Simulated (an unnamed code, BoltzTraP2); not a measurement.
# Mg3PN (invented, started as antiperovskite): band edges, effective masses and transport, part 2 of 4

Aim: where do the bands of Mg3PN (invented, started as antiperovskite) have their extrema, how heavy are electrons and holes, and what Seebeck coefficient follows?

unnamed code; DFT LDA, scalar-relativistic, plane waves, PAW.

So far, gap on the ground-state mesh (eV): step 2 (a first look on a coarse mesh) 1.27; step 3 (relaxing cell and atoms, k-mesh 6×6×6) 1.67; step 4 (relaxing cell and atoms, k-mesh 8×8×8, smearing width 0.02 eV) 1.67. The relaxed cell has a = 4.106 Å (conventional setting).

### Step 6. Band mesh and path

A mesh of 12×12×12 points at fixed density shows where the extrema lie and feeds the interpolation.

input.yaml reads:

```yaml
crystal:
  lattice:
    - [4.1060643427, 0.0, 0.0]
    - [0.0, 4.1060643427, 0.0]
    - [0.0, 0.0, 4.1060643427]
  atoms:
    - { symbol: P, position: [0.0, 0.0, 0.0] }
    - { symbol: "N", position: [0.5, 0.5, 0.5] }
    - { symbol: Mg, position: [0.5, 0.5, 0.0] }
    - { symbol: Mg, position: [0.5, 0.0, 0.5] }
    - { symbol: Mg, position: [0.0, 0.5, 0.5] }
kpoints:
  mp_grid: { grid: [8, 8, 8] }
  band_path:
    path:
      - [[0.0, 0.0, 0.0], [0.0, 0.5, 0.0], [0.5, 0.5, 0.0], [0.0, 0.0, 0.0], [0.5, 0.5, 0.5], [0.0, 0.5, 0.0]]
      - [[0.5, 0.5, 0.5], [0.5, 0.5, 0.0]]
    npoints: 8
hamiltonian:
  xc: lda
scf:
  occupations: { method: gaussian, width: 0.01 }
  n_extra_bands: 11
output:
  eigenvalues: true
  boltztrap: { nscf_kmesh: [12, 12, 12] }
checkpoint:
  read: start.run
  write: ck
  compress: false
  write_wavefunctions: false
  write_every: 100000
```

The run is started by

```sh
$ dft run input.yaml --threads 4 --pin off --max-ram 9216MiB --backend cpu --events-out ev --progress --plain --runs-dir out
```

Numbers of over 12 decimals in the logs are rounded to 6 here.

What it wrote:

```text
[...]
Crystal: 5 atoms, lattice volume = 69.227 Å³
Basis set: ecut = 420 eV, 1357 PW (Γ)
Bands: 31, of which v1, the nominal top of the filled ones, is band 20 counted from 1 (19 counted from 0)
Symmetry: 48 space group operations
[...]
k-points: 35 of 512
[...]
SCF iter   1: F=—  HF=-6808.779256 eV  |F-HF|=—  |Δ(HF+E_count)|=         —  Δρ=3.46e-7  dr2=3.29e-11  ethr=5.85e-8  ⟨swp⟩=3.9  Hψ=8592  notcnv=0
eigensolver tolerance schedule: the retry pair's looser diagonalisation over-reported the residual by 710830.38 of it (diagonalisation noise at an unbounded share of the residual, at the tolerance the schedule requests for it); recorded, not acted on — ethr = c·dr2/N_el stays at c = 1.0e-1
[...]
SCF iter   6: F=-6808.779256 eV  HF=-6808.779256 eV  |F-HF|=0.00e0  |Δ(HF+E_count)|=  9.09e-13  Δρ=3.39e-8  dr2=3.51e-13  ethr=1.00e-12  ⟨swp⟩=1.5  Hψ=2639  notcnv=0
SCF 1 converged in 6 iterations: F = -6808.779256 eV  dr2 = 3.51e-13
[...]
NSCF: frozen V_eff on 50 k-points
[...]
SCF converged after 6 iterations
Free energy (F): -6808.779256 eV
[...]
Internal energy: -6808.779256 eV  (E = F + TS)
E sigma→0 (E₀):  -6808.779256 eV
Fermi energy:    9.093349 eV
[...]
--- Band table (eV; the first three rows and the last of 35) ---
  k-point 0: bands = [... 16 lower, 4.6545, 8.2559, 8.2559, 8.2559, 9.9307, 9.9307, 10.4106, 15.0946, ... 7 higher]
  k-point 1: bands = [... 16 lower, 4.7228, 7.4618, 8.1310, 8.1310, 10.0428, 10.4125, 11.2825, 14.7858, ... 7 higher]
  k-point 2: bands = [... 16 lower, 4.9104, 6.3336, 7.8030, 7.8030, 10.3551, 11.1950, 13.0897, 14.4035, ... 7 higher]
  k-point 34: bands = [... 16 lower, 4.1183, 4.9200, 4.9200, 4.9200, 12.6243, 12.6243, 12.6243, 16.6066, ... 7 higher]
```

The job ended after 2.1 s (4 threads of Intel Xeon Platinum 8488C (Sapphire Rapids), shared host; peak memory 0.43 GiB; 7.3 s of CPU time).

The electronic bands at the labelled points (eV, zero at the Fermi level of the run; v1 is the highest filled band, c1 the lowest empty one):

```
    point     v4     v3     v2     v1    c1    c2    c3    c4
        Γ  -4.44  -0.84  -0.84  -0.84  0.84  0.84  1.32  6.00
  halfway  -4.18  -2.76  -1.29  -1.29  1.26  2.10  4.00  5.31
        X  -3.82  -3.82  -1.85  -1.85  1.90  3.31  5.08  5.16
  halfway  -3.73  -2.75  -1.93  -1.61  2.28  2.56  4.02  4.52
        M  -3.63  -1.78  -1.78  -1.30  0.98  1.80  3.27  3.27
  halfway  -3.98  -3.37  -1.51  -1.41  1.88  3.19  4.17  4.20
        Γ  -4.44  -0.84  -0.84  -0.84  0.84  0.84  1.32  6.00
  halfway  -4.62  -2.32  -2.27  -2.27  3.30  3.83  3.83  4.40
        R  -4.97  -4.17  -4.17  -4.17  3.53  3.53  3.53  7.51
  halfway  -4.44  -3.34  -2.45  -1.69  2.16  3.31  3.73  4.90
        X  -3.82  -3.82  -1.85  -1.85  1.90  3.31  5.08  5.16
jump to R  -4.97  -4.17  -4.17  -4.17  3.53  3.53  3.53  7.51
  halfway  -4.38  -3.07  -2.79  -2.79  2.20  3.41  3.41  4.62
        M  -3.63  -1.78  -1.78  -1.30  0.98  1.80  3.27  3.27
```

On this path the gap is direct, 1.67 eV, with the valence top at Γ and the conduction bottom at Γ.

### Step 7. Curvature at the band edges

The curvature is taken from levels at small steps around each extremum, in 13 directions and at two step lengths.

input.yaml, the sections that differ from step 6:

```yaml
kpoints:
  mp_grid: { grid: [8, 8, 8] }
output:
  eigenvalues: true
  eigenstates:
    kpoints:
      - [0.0, 0.0, 0.0]
      - [0.005228003, 0.0, 0.0]
      - [0.0, 0.005228003, 0.0]
      - [0.0, 0.0, 0.005228003]
      - [0.003696757, 0.003696757, 0.0]
      - [0.003696757, -0.003696757, 0.0]
      - [0.003696757, 0.0, 0.003696757]
      - [0.003696757, 0.0, -0.003696757]
      [... 204 more points cut here ...]
# crystal, hamiltonian, scf, checkpoint: as in step 6
```

What it wrote:

```text
[...]
Crystal: 5 atoms, lattice volume = 69.227 Å³
Basis set: ecut = 420 eV, 1357 PW (Γ)
Bands: 31, of which v1, the nominal top of the filled ones, is band 20 counted from 1 (19 counted from 0)
Symmetry: 48 space group operations
[...]
k-points: 35 of 512
[...]
SCF iter   6: F=-6808.779256 eV  HF=-6808.779256 eV  |F-HF|=0.00e0  |Δ(HF+E_count)|=  9.09e-13  Δρ=3.39e-8  dr2=3.51e-13  ethr=1.00e-12  ⟨swp⟩=1.5  Hψ=2639  notcnv=0
SCF 1 converged in 6 iterations: F = -6808.779256 eV  dr2 = 3.51e-13
[...]
SCF converged after 6 iterations
Free energy (F): -6808.779256 eV
[...]
Internal energy: -6808.779256 eV  (E = F + TS)
E sigma→0 (E₀):  -6808.779256 eV
Fermi energy:    9.093349 eV
[...]
--- Band table (eV; the first three rows and the last of 35) ---
  k-point 0: bands = [... 16 lower, 4.6545, 8.2559, 8.2559, 8.2559, 9.9307, 9.9307, 10.4106, 15.0946, ... 7 higher]
  k-point 1: bands = [... 16 lower, 4.7228, 7.4618, 8.1310, 8.1310, 10.0428, 10.4125, 11.2825, 14.7858, ... 7 higher]
  k-point 2: bands = [... 16 lower, 4.9104, 6.3336, 7.8030, 7.8030, 10.3551, 11.1950, 13.0897, 14.4035, ... 7 higher]
  k-point 34: bands = [... 16 lower, 4.1183, 4.9200, 4.9200, 4.9200, 12.6243, 12.6243, 12.6243, 16.6066, ... 7 higher]
```

The job ended after 3.1 s (4 threads; peak memory 0.52 GiB).

Numbers from this step:

```yaml
gap: 1.675 eV
least_direct_gap_at_the_extrema: 1.675 eV
```

Principal masses from central differences at 0.008 and 0.03 1/Å; none where several bands meet, where no mass tensor could be fitted or where the gap at the point is too small for a parabola. Band extrema:

```
      band  point  k1    k2    k3  valleys in the zone  degeneracy  E - E_VBM (eV)  direct gap there (eV)  m1 (m_e)  m2 (m_e)  m3 (m_e)  DOS mass of one valley (m_e)  conductivity mass (m_e)  non-parabolicity (1/eV)
conduction      Γ   0     0     0                    1           2           1.675                  1.675         -         -         -                             -                        -                        -
conduction      M   0  -0.5  -0.5                    3           1           1.823                  2.282     0.256     0.256     0.351                         0.285                    0.281                        -
   valence      Γ   0     0     0                    1           3               0                  1.675         -         -         -                             -                        -                        -
   valence      M   0  -0.5  -0.5                    3           1         -0.4591                  2.282     0.151      1.27      1.27                         0.625                    0.365                        -
```

Cartesian directions of the cell. Directional masses, by row:

```
      band  point  branch from the edge  offset from the edge (eV)  m along 100 (m_e)  m along 010 (m_e)  m along 001 (m_e)  m along 110 (m_e)  m along 101 (m_e)  m along 011 (m_e)  m along 111 (m_e)
conduction      Γ                     1                          0               1.23               1.23               1.23               0.44               0.44               0.44              0.268
conduction      Γ                     2                          0              0.151              0.151              0.151              0.193              0.193              0.193              0.268
conduction      M                     1                          0              0.351              0.256              0.256              0.296              0.296              0.256              0.282
   valence      Γ                     1                          0               1.09               1.09               1.09               1.09               1.09               1.09              0.562
   valence      Γ                     2                          0               1.09               1.09               1.09              0.453              0.453              0.453              0.562
   valence      Γ                     3                          0              0.113              0.113              0.113              0.132              0.132              0.132               0.14
   valence      M                     1                          0              0.151               1.27               1.27              0.269              0.269               1.28              0.365
```

The band alignment (eV, zero at the valence-band maximum):

```
              energy (eV)
conduction Γ         1.68
conduction Γ         1.68
conduction M         1.82
   valence Γ         0.00
   valence Γ         0.00
   valence Γ         0.00
   valence M        -0.46
```

The refined gap is 1.675 eV, within a few meV of the value on the ground-state mesh. The valence top is threefold here, which spin–orbit coupling would split.

(Part 2 of 4 ends here.)

[Launcher and loader lines and one remark on files are left out of these logs.]

[Logs are printed without paths, hosts, clocks, repeated set-up lines and the standing remarks that a program may print on its own settings, such as how far it seeks lower states.]

[Hosts, paths, dates, database ids (printed as entryN), source tags and the programs' standing remarks are cut or masked in the printed files.]
